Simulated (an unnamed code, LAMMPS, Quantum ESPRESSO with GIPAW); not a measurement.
# Si5Al2Ca4O11N4: from melt to NMR spectrum

Wanted: shieldings and quadrupolar couplings for each kind of site. The system is a silicon aluminium oxynitride glass of 26 atoms, Si5Al2Ca4O11N4.

### Step 1. A classical quench

A disordered network takes many picoseconds of dynamics to form, which is cheap only with a classical potential.

2 SiO2, 1 Si3N4, 1 Al2O3 and 4 CaO are placed at random in a cube, melted at 4000 K and cooled at 100 K/ps under a pair potential with partial charges, then annealed from 600 K and put through a short minimisation. The parameters are a working set for making starting structures, not a validated force field for this composition.

The input, glass.data:

```
glass

26 atoms
5 atom types

0 6.9174 xlo xhi
0 6.9174 ylo yhi
0 6.9174 zlo zhi

Masses

1 28.085 # Si
2 26.982 # Al
3 40.078 # Ca
4 15.999 # O
5 14.007 # N

Atoms # charge

1 1 2.4000 2.9118 3.4995 4.0037
2 1 2.4000 2.0329 5.9339 1.0273
3 1 2.4000 1.5900 0.1883 6.5541
4 1 2.4000 0.7092 5.5781 2.8612
5 1 2.4000 2.9384 2.4403 0.5124
6 2 1.8000 0.3142 2.7257 3.7362
7 2 1.8000 3.5702 1.8446 4.9617
8 3 1.2000 0.6418 2.8864 1.1095
9 3 1.2000 5.3254 4.7289 6.7454
10 3 1.2000 6.0042 1.7256 1.6578
11 3 1.2000 4.5513 0.8674 0.3850
12 4 -1.2000 5.9894 1.2060 6.0598
13 4 -1.2000 0.1095 6.7440 5.2093
14 4 -1.2000 5.5784 6.0330 1.2748
15 4 -1.2000 6.6086 4.6365 1.5045
16 4 -1.2000 3.3541 6.1933 5.7563
17 4 -1.2000 1.5946 0.7814 4.0408
18 4 -1.2000 1.9009 5.1726 4.9972
19 4 -1.2000 5.2511 5.7471 5.0379
20 4 -1.2000 4.5816 1.1848 3.3201
21 4 -1.2000 3.3337 5.4558 3.2862
22 4 -1.2000 3.8545 6.8480 1.8415
23 5 -1.8000 1.2148 2.1030 6.2551
24 5 -1.8000 3.7986 3.5566 5.5644
25 5 -1.8000 5.3267 4.1467 4.1982
26 5 -1.8000 1.2623 4.8105 6.7804
```

The input, in.glass:

```
units metal
atom_style charge
boundary p p p
read_data glass.data
pair_style hybrid/overlay coul/dsf 0.25 8.0 pedone 5.5
pair_coeff * * coul/dsf
pair_coeff 1 1 pedone 0 1 1 20 # Si-Si
pair_coeff 1 2 pedone 0 1 1 20 # Si-Al
pair_coeff 1 3 pedone 0 1 1 20 # Si-Ca
pair_coeff 1 4 pedone 0.340554 2.0067 2.1 1 # Si-O
pair_coeff 1 5 pedone 0.44272 2.0067 2.2 1 # Si-N
pair_coeff 2 2 pedone 0 1 1 20 # Al-Al
pair_coeff 2 3 pedone 0 1 1 20 # Al-Ca
pair_coeff 2 4 pedone 0.361581 1.900442 2.164818 0.9 # Al-O
pair_coeff 2 5 pedone 0.470055 1.900442 2.264818 0.9 # Al-N
pair_coeff 3 3 pedone 0 1 1 20 # Ca-Ca
pair_coeff 3 4 pedone 0.030211 2.241334 2.923245 5 # Ca-O
pair_coeff 3 5 pedone 0.0392743 2.241334 3.023245 5 # Ca-N
pair_coeff 4 4 pedone 0.042395 1.379316 3.618701 22 # O-O
pair_coeff 4 5 pedone 0.042395 1.379316 3.763449 22 # O-N
pair_coeff 5 5 pedone 0.042395 1.379316 3.913987 22 # N-N
neigh_modify every 1 delay 0 check yes one 4000
minimize 1e-6 1e-6 300 3000
reset_timestep 0
timestep 0.001
velocity all create 4000 1056 mom yes rot yes
thermo_style custom step temp pe press vol density
thermo 5000
fix 1 all nvt temp 4000 4000 0.1
run 20000
unfix 1
timestep 0.002
thermo 1541
dump 1 all custom 3700 quench.dump id type xs ys zs
dump_modify 1 sort id
fix 2 all nvt temp 4000 300 0.1
run 18500
unfix 2
undump 1
thermo 2500
fix 3 all npt temp 600 300 0.1 iso 1.0 1.0 1.0
run 15000
unfix 3
fix 4 all box/relax iso 0.0
minimize 1e-10 1e-8 2000 20000
write_dump all custom final.dump id type xs ys zs modify sort id
```

Run with:

```console
> lmp -in in.glass -log none -nocite
```

Numbers of over 12 decimals in the logs are rounded to 6 here.

Log:

```text
LAMMPS
  orthogonal box = (0 0 0) to (6.9174 6.9174 6.9174)
  26 atoms
   Step          Temp          E_pair         E_mol          TotEng         Press
         0   0             -171.7725       0             -171.7725       572140.3
        93   0             -412.44191      0             -412.44191      2774.5178
Minimization stats:
  Stopping criterion = linesearch alpha is zero
  Energy initial, next-to-last, final =
     -171.772497606533  -412.441906271478  -412.441906271478
   Step          Temp          PotEng         Press          Volume        Density
         0   4000          -412.44191      44485.947      331.00051      2.9434035
      5000   3510.6101     -398.51908      75080.898      331.00051      2.9434035
     10000   4390.9886     -399.95182      155100.12      331.00051      2.9434035
     15000   4035.9906     -400.56384      121795.11      331.00051      2.9434035
     20000   4517.69       -397.99912      98413.611      331.00051      2.9434035
   Step          Temp          PotEng         Press          Volume        Density
     20000   4517.69       -397.99912      98413.611      331.00051      2.9434035
     20033   4673.0678     -398.97368      149192.94      331.00051      2.9434035
     21574   2665.6638     -398.1682       244790.47      331.00051      2.9434035
     23115   3459.2692     -405.9995       69224.446      331.00051      2.9434035
     24656   2989.9597     -406.73833      107445.01      331.00051      2.9434035
     26197   3286.7062     -405.72381      94172.412      331.00051      2.9434035
     27738   2370.4088     -406.12492      76725.197      331.00051      2.9434035
     29279   2090.1166     -407.53646      135886.28      331.00051      2.9434035
     30820   1886.4103     -411.11698      73334.113      331.00051      2.9434035
     32361   1307.3595     -410.79023      50038.281      331.00051      2.9434035
     33902   1201.622      -412.10321      72404.937      331.00051      2.9434035
     35443   665.85243     -414.37147      67808.22       331.00051      2.9434035
     36984   737.05147     -414.75469      27708.995      331.00051      2.9434035
     38500   318.93756     -415.84593      35139.85       331.00051      2.9434035
   Step          Temp          PotEng         Press          Volume        Density
     38500   318.93756     -415.84593      35139.85       331.00051      2.9434035
     40000   453.6283      -414.61498      5087.4319      349.1099       2.7907203
     42500   546.87254     -415.10747      41.793441      345.82812      2.8172032
     45000   481.6969      -415.49066      6739.779       345.69468      2.8182906
     47500   404.08207     -415.37655     -7234.0585      346.39801      2.8125684
     50000   400.42509     -415.20998      664.59581      345.88714      2.8167225
     52500   264.22559     -415.60912      426.59674      347.07798      2.8070581
     53500   348.97106     -415.04097     -31224.982      362.84382      2.6850894
WARNING: Energy due to 1 extra global DOFs will be included in minimizer energies
   Step          Temp          PotEng         Press          Volume        Density
     53500   348.97106     -415.04097     -31224.982      362.84382      2.6850894
     53737   348.97106     -416.55532      3630.921       348.95862      2.7919301
Minimization stats:
  Stopping criterion = energy tolerance
  Energy initial, next-to-last, final =
     -415.040966860507  -416.555318766594  -416.555318800768
```

### Step 2. Relaxation by DFT

NMR parameters follow bond lengths and angles closely, so the start is relaxed by DFT first. Cell and atoms are free.

This step: DFT, PBE, plane-wave PAW, default files, scalar-relativistic, relaxation (unnamed code).

The input, input.yaml:

```yaml
crystal:
  lattice:
    - [7.04030234, 0.0, 0.0]
    - [0.0, 7.04030234, 0.0]
    - [0.0, 0.0, 7.04030234]
  atoms:
    - { symbol: Si, position: [0.903716, 0.039415, 0.472957] }
    - { symbol: Si, position: [0.2675, 0.722371, 0.854785] }
    - { symbol: Si, position: [0.160171, 0.347281, 0.314095] }
    - { symbol: Si, position: [0.326989, 0.071435, 0.577879] }
    - { symbol: Si, position: [0.486595, 0.478692, 0.565119] }
    - { symbol: Al, position: [0.840857, 0.638557, 0.290034] }
    - { symbol: Al, position: [0.229693, 0.758383, 0.324871] }
    - { symbol: Ca, position: [0.527226, 0.995897, 0.112122] }
    - { symbol: Ca, position: [0.061217, 0.224047, 0.867529] }
    - { symbol: Ca, position: [0.808128, 0.708562, 0.757807] }
    - { symbol: Ca, position: [0.519049, 0.463045, 0.103084] }
    - { symbol: O, position: [0.461646, 0.59314, 0.769058] }
    - { symbol: O, position: [0.388426, 0.927908, 0.413228] }
    - { symbol: O, position: [0.983285, 0.448455, 0.220383] }
    - { symbol: O, position: [0.287128, 0.736087, 0.08229] }
    - { symbol: O, position: [0.757234, 0.118361, 0.320294] }
    - { symbol: O, position: [0.101134, 0.579591, 0.806335] }
    - { symbol: O, position: [0.828459, 0.026392, 0.691] }
    - { symbol: O, position: [0.281005, 0.244244, 0.142413] }
    - { symbol: O, position: [0.463407, 0.255833, 0.613864] }
    - { symbol: O, position: [0.719633, 0.711322, 0.090308] }
    - { symbol: O, position: [0.683499, 0.549284, 0.473796] }
    - { symbol: "N", position: [0.987723, 0.819381, 0.398742] }
    - { symbol: "N", position: [0.312442, 0.520659, 0.403857] }
    - { symbol: "N", position: [0.112608, 0.183969, 0.488918] }
    - { symbol: "N", position: [0.281364, 0.945123, 0.774071] }
  symmetry: { detect: false }
kpoints:
  mp_grid: { grid: [2, 2, 2] }
scf:
  occupations: { method: fermi_dirac, width: 0.05 }
hamiltonian:
  xc: pbe
output:
  forces: true
  stress: true
relax:
  f_tol: 0.04
  max_steps: 160
  escape_saddle: false
  cell: { stress_tol: 0.4, fix: [] }
```

Run with:

```console
> dft run input.yaml --threads 4 --pin off --max-ram 10240MiB --backend cpu --events-out ev --progress --plain --runs-dir out
```

Log:

```text
Engine: dft, x86_64-unknown-linux-gnu
Pseudopotentials: kind: paw
Pseudopotential: Si, paw, valence charge 4, recommended cutoff 420 eV (normal), Si.paw
Pseudopotential: Al, paw, valence charge 3, recommended cutoff 420 eV (normal), Al.paw
Pseudopotential: Ca, paw, valence charge 10, recommended cutoff 420 eV (normal), Ca.paw
Pseudopotential: O, paw, valence charge 6, recommended cutoff 420 eV (normal), O.paw
Pseudopotential: N, paw, valence charge 5, recommended cutoff 420 eV (normal), N.paw
Functional definition: PBE
  parameter kappa = 0.804
  parameter beta = 0.066725
  exchange = pbe_x(kappa = kappa, mu = beta*pi^2/3)
  correlation = pbe_c(beta = beta)
Crystal: 26 atoms, lattice volume = 348.959 Å³
Basis set: ecut = 420 eV, 6859 PW (Γ), exchange–correlation on 96×96×96 points (8 copies of the dense FFT grid, shifted against one another)
Bands: 102, of which v1, the nominal top of the filled ones, is band 76 counted from 1 (75 counted from 0)
Symmetry: 1 space group operations
k-points: 8
Non-local potential: Si, projectors of the file, l = 0: 2, l = 1: 2, l = 2: 2
Non-local potential: Al, projectors of the file, l = 0: 2, l = 1: 2, l = 2: 1
Non-local potential: Ca, projectors of the file, l = 0: 3, l = 1: 2, l = 2: 2
Non-local potential: O, projectors of the file, l = 0: 2, l = 1: 2, l = 2: 1
Non-local potential: N, projectors of the file, l = 0: 2, l = 1: 2, l = 2: 1
PAW form: soft (Blöchl's): semilocal exchange-correlation on the pseudo side does not see the compensation charge
PAW one-centre angular grid: Si, 110 points (default); XC on 64 Gauss nodes
PAW one-centre angular grid: Al, 110 points (default); XC on 64 Gauss nodes
PAW one-centre angular grid: Ca, 110 points (default); XC on 64 Gauss nodes
PAW one-centre angular grid: O, 110 points (default); XC on 64 Gauss nodes
PAW one-centre angular grid: N, 110 points (default); XC on 64 Gauss nodes
Initial density: superposition of atomic densities (neutral atoms: chi_scale 0, normalization atom), corrected by the library's trained network
Initial wavefunctions: pseudopotential atomic-orbital guess
Functional: x = pbe(κ = 0.804, μ = 0.219515), c = pbe(β = 0.066725)
SCF iter   1: F=—  HF=-19332.097571 eV  |F-HF|=—  |Δ(HF+E_count)|=         —  Δρ=2.77e-3  dr2=3.21e-2  ethr=1.77e-3  ⟨swp⟩=7.6  Hψ=4107  notcnv=0  defer=113
preconditioner: auto → Resta (q_TF=auto, 2.375 Å⁻¹)  ε∞=3.5  [insulator: Δε(μ)=1.916 eV  Ē_g=14.999 eV  σ=0.050 eV  W_gap=1.00  n_scr=80 (ndim 8)  ℏωp=23.9 eV  f_vac=0.081  D(μ)=0.00/eV (n_scr^D=0)  ε∞_Penn≈3.5]
SCF iter   2: F=—  HF=-19332.096402 eV  |F-HF|=—  |Δ(HF+E_count)|=   1.17e-3  Δρ=1.32e-3  dr2=4.96e-3  ethr=2.11e-5  ⟨swp⟩=2.0  Hψ=1494  notcnv=0  defer=134
SCF iter   3: F=—  HF=-19332.097772 eV  |F-HF|=—  |Δ(HF+E_count)|=   1.37e-3  Δρ=5.93e-4  dr2=1.59e-3  ethr=3.26e-6  ⟨swp⟩=2.0  Hψ=1024  notcnv=0  defer=134
SCF iter   4: F=—  HF=-19332.098712 eV  |F-HF|=—  |Δ(HF+E_count)|=   9.40e-4  Δρ=2.50e-4  dr2=2.48e-4  ethr=1.04e-6  ⟨swp⟩=2.0  Hψ=1094  notcnv=0  defer=134
SCF iter   5: F=—  HF=-19332.098839 eV  |F-HF|=—  |Δ(HF+E_count)|=   1.27e-4  Δρ=1.08e-4  dr2=5.27e-5  ethr=1.63e-7  ⟨swp⟩=2.0  Hψ=1092  notcnv=0  defer=134
SCF iter   6: F=—  HF=-19332.099493 eV  |F-HF|=—  |Δ(HF+E_count)|=   6.54e-4  Δρ=6.23e-5  dr2=1.48e-5  ethr=3.47e-8  ⟨swp⟩=2.0  Hψ=1236  notcnv=0  defer=134
SCF iter   7: F=—  HF=-19332.099503 eV  |F-HF|=—  |Δ(HF+E_count)|=   9.24e-6  Δρ=1.94e-5  dr2=1.74e-6  ethr=9.73e-9  ⟨swp⟩=2.0  Hψ=1211  notcnv=0  defer=134
SCF iter   8: F=—  HF=-19332.099504 eV  |F-HF|=—  |Δ(HF+E_count)|=   1.60e-6  Δρ=9.96e-6  dr2=4.33e-7  ethr=1.14e-9  ⟨swp⟩=2.0  Hψ=1236  notcnv=0  defer=134
SCF iter   9: F=-19332.099504 eV  HF=-19332.099504 eV  |F-HF|=3.50e-8  |Δ(HF+E_count)|=   2.28e-7  Δρ=5.19e-6  dr2=8.50e-8  ethr=6.58e-11  ⟨swp⟩=3.0  Hψ=3268  notcnv=0
[...]
SCF converged after 5 iterations
Free energy (F): -19333.526607 eV
Harris-Foulkes:  -19333.526607 eV  (|F-HF|=1.80e-8)
Internal energy: -19333.526607 eV  (E = F + TS)
E sigma→0 (E₀):  -19333.526607 eV
Fermi energy:    7.197604 eV
--- Per-component energies (eV) ---
  E_band       = -737.950161
  E_kinetic    = 3879.042989
  E_local      = -9109.368091  (includes V_loc(G=0)·N_el)
  E_nonlocal   = 1103.342914
  E_hartree    = 3244.525364
  E_xc         = -1976.877944
  E_vxc        = -2344.725747  (∫ρ·V_xc dr)
  E_paw        = -9187.208859  (= ΣΔE_a)
  E_vpaw       = -755.321230  (= ΣTr[D̂ρ^β])
  E_aug_tail   = 0.027850  (compensation charges beyond the density's cutoff)
  E_ewald      = -7287.010831
  E_smearing   = -0.000000  (= −TS)
  E_closure    = -0.000000  (closes the sum)
  Σ components = -19333.526607   (vs F -19333.526607, Δ=0.00e0)
--- Forces (eV/Å), atoms counted from 1 ---
  atom   1  Si     0.02171652     0.00452526     0.00688808
  atom   2  Si     0.00324528    -0.02054414    -0.00193134
  atom   3  Si     0.01248746     0.00653654     0.00037009
  atom   4  Si     0.01422895     0.01757960    -0.00640450
  atom   5  Si    -0.00476882    -0.00129892    -0.01058188
  atom   6  Al    -0.01172711    -0.00027122     0.01561129
  atom   7  Al     0.00702834    -0.00370986     0.00139409
  atom   8  Ca    -0.00976318    -0.00139890     0.00002395
  atom   9  Ca    -0.00033284     0.00465013     0.00453321
  atom  10  Ca    -0.01215505    -0.02355600     0.00601486
  atom  11  Ca     0.01380178     0.00586075    -0.00618317
  atom  12  O     -0.00341083     0.00867418     0.01002746
  atom  13  O     -0.00198849    -0.00169596    -0.00217656
  atom  14  O      0.00392973    -0.00198595    -0.00471772
[...]
atom  22  O      0.00629859     0.00373757    -0.00284372
  atom  23  N     -0.00118264    -0.00739388    -0.00111847
  atom  24  N      0.00213760    -0.00052520     0.00785921
  atom  25  N     -0.02256507     0.00407629     0.00230515
  atom  26  N     -0.01522409    -0.01154125     0.00845408
  max |Σ_I F_I| component: 4.82e-5 eV/Å
--- Stress (GPa, compression-positive) ---
        0.268936      -0.049636       0.094374
       -0.049630       0.090092      -0.149687
        0.094365      -0.149682      -0.057775
  P = ⅓ Tr σ = 0.1004 GPa (1.004 kbar)
--- Relaxed structure (9 steps of the walk, 9 accepted, 1 SCFs on fresh bases) ---
  F+E_penalty+E_count = -19333.52660719 eV   max|allowed force component| = 2.356e-2 eV/Å   (the final SCF, on the basis selected at the relaxed cell)
  cell:  # Å, volume = 350.0220 Å³
    - [7.229264, -0.00456602, 0.105331]
    - [-0.00456602, 7.040336, -0.176492]
    - [0.105331, -0.176492, 6.883099]
  atoms:
    - { symbol: Si, position: [0.909842, 0.039369, 0.470121] }
    - { symbol: Si, position: [0.253760, 0.739236, 0.849685] }
    - { symbol: Si, position: [0.174009, 0.332817, 0.308117] }
    - { symbol: Si, position: [0.312972, 0.074349, 0.586855] }
    - { symbol: Si, position: [0.479799, 0.478681, 0.558444] }
    - { symbol: Al, position: [0.843582, 0.621523, 0.287064] }
    - { symbol: Al, position: [0.224158, 0.752628, 0.336527] }
    - { symbol: Ca, position: [0.547726, 0.979546, 0.135733] }
    - { symbol: Ca, position: [0.048362, 0.244557, 0.882433] }
    - { symbol: Ca, position: [0.825233, 0.731698, 0.747324] }
    - { symbol: Ca, position: [0.488733, 0.477217, 0.066213] }
    - { symbol: O, position: [0.454134, 0.620023, 0.762313] }
    - { symbol: O, position: [0.396715, 0.922305, 0.417777] }
    - { symbol: O, position: [0.996237, 0.430638, 0.207943] }
    - { symbol: O, position: [0.302468, 0.743854, 0.084836] }
    - { symbol: O, position: [0.774537, 0.106647, 0.302542] }
    - { symbol: O, position: [0.089248, 0.585721, 0.812674] }
    - { symbol: O, position: [0.831663, 0.048716, 0.702193] }
    - { symbol: O, position: [0.294466, 0.229600, 0.123658] }
    - { symbol: O, position: [0.456047, 0.259724, 0.635903] }
    - { symbol: O, position: [0.717844, 0.684691, 0.084146] }
    - { symbol: O, position: [0.688643, 0.534933, 0.481529] }
    - { symbol: N, position: [0.984225, 0.804916, 0.412941] }
    - { symbol: N, position: [0.318181, 0.515558, 0.392001] }
    - { symbol: N, position: [0.116744, 0.182808, 0.491196] }
    - { symbol: N, position: [0.250804, 0.965680, 0.788673] }
```

It took 95 s on 4 threads; peak memory 1.2 GiB; 2.8 min of CPU time.

The steps of the relaxation:

```
step  energy less that of the first step (eV)  largest force component (eV/Å)  pressure (GPa)  volume (Å³)
   1                                   0.0000                          1.9648            3.39       348.96
   2                                  -0.9831                          1.2493            3.09       345.75
   3                                  -1.2608                          0.8398            0.95       347.91
   4                                  -1.3092                          0.7829            0.06       349.49
   5                                  -1.3101                          0.6099            0.10       349.85
   6                                  -1.3647                          0.3598            0.00       351.19
   7                                  -1.3976                          0.1333            0.02       349.87
   8                                  -1.4009                          0.0822            0.00       350.06
   9                                  -1.4019                          0.0237            0.00       350.02
 10*                                  -1.4271                          0.0236            0.10       350.02
```

Relaxation steps marked * repeat the geometry before them on a plane-wave basis chosen anew for their cell, so energy and pressure can jump there.

```
     cell as run  before  after  change
           a (Å)   7.040  7.230  +2.7 %
           b (Å)   7.040  7.043  +0.0 %
           c (Å)   7.040  6.886  -2.2 %
           α (°)   90.00  92.91  +3.2 %
           β (°)   90.00  88.29  -1.9 %
           γ (°)   90.00  90.09  +0.1 %
volume (Å³/atom)   13.42  13.46  +0.3 %
```

The atoms that moved most (Å, as changes of fractional coordinates times the final cell):

```
atom      dx      dy      dz  length
Ca11  -0.223   0.106  -0.259   0.358
 N26  -0.219   0.142   0.094   0.278
 Ca8   0.151  -0.119   0.168   0.255
Ca10   0.122   0.165  -0.074   0.218
 O12  -0.055   0.190  -0.052   0.205
 Ca9  -0.091   0.142   0.098   0.195
 O21  -0.013  -0.186  -0.038   0.191
 O16   0.123  -0.079  -0.118   0.188
```

The relaxed structure:

```xyz
26
Lattice="7.2293 -0.0046 0.1053 -0.0046 7.0403 -0.1765 0.1053 -0.1765 6.8831" Properties=species:S:1:pos:R:3 pbc="T T T"
Si    6.6268    0.1900    3.3248
Si    1.9206    5.0534    5.7447
Si    1.2889    2.2880    2.0804
Si    2.3240    0.4184    4.0592
Si    3.5252    3.2693    3.8099
Al    6.1259    4.3212    1.9550
Al    1.6525    5.2383    2.2071
Ca    3.9695    6.8699    0.8191
Ca    0.4415    1.5658    6.0358
Ca    6.0412    5.0157    5.1017
Ca    3.5380    3.3458    0.4230
O     3.3605    4.2286    5.1855
O     2.9077    6.4178    2.7546
O     7.2220    2.9906    1.4602
O     2.1922    5.2206    0.4845
O     5.6307    0.6939    2.1452
O     0.7281    3.9798    5.4997
O     6.0861    0.2153    4.9123
O     2.1408    1.5933    0.8416
O     3.3627    1.7142    4.3792
O     5.1952    4.8023    0.5340
O     5.0267    3.6780    3.2925
N     7.1550    5.5895    2.8039
N     2.3392    3.5591    2.6407
N     0.8949    1.1998    3.3610
N     1.8918    6.6584    5.2845
```

[end of part 1 of 3]

[Banner, clock, file and message-heading lines were taken out of the pw.x and gipaw.x logs.]

[Logs are printed without paths, hosts, clocks, repeated set-up lines and the standing remarks that a program may print on its own settings, such as how far it seeks lower states.]

[Hosts, paths, dates, database ids (printed as entryN), source tags and the programs' standing remarks are cut or masked in the printed files.]

[Where a shifted k mesh is named, it is that of the shielding runs; field gradients and relaxations by the unnamed code can have run on the unshifted mesh.]

[This study's Quantum ESPRESSO runs used a patched development version (8.0dev).]
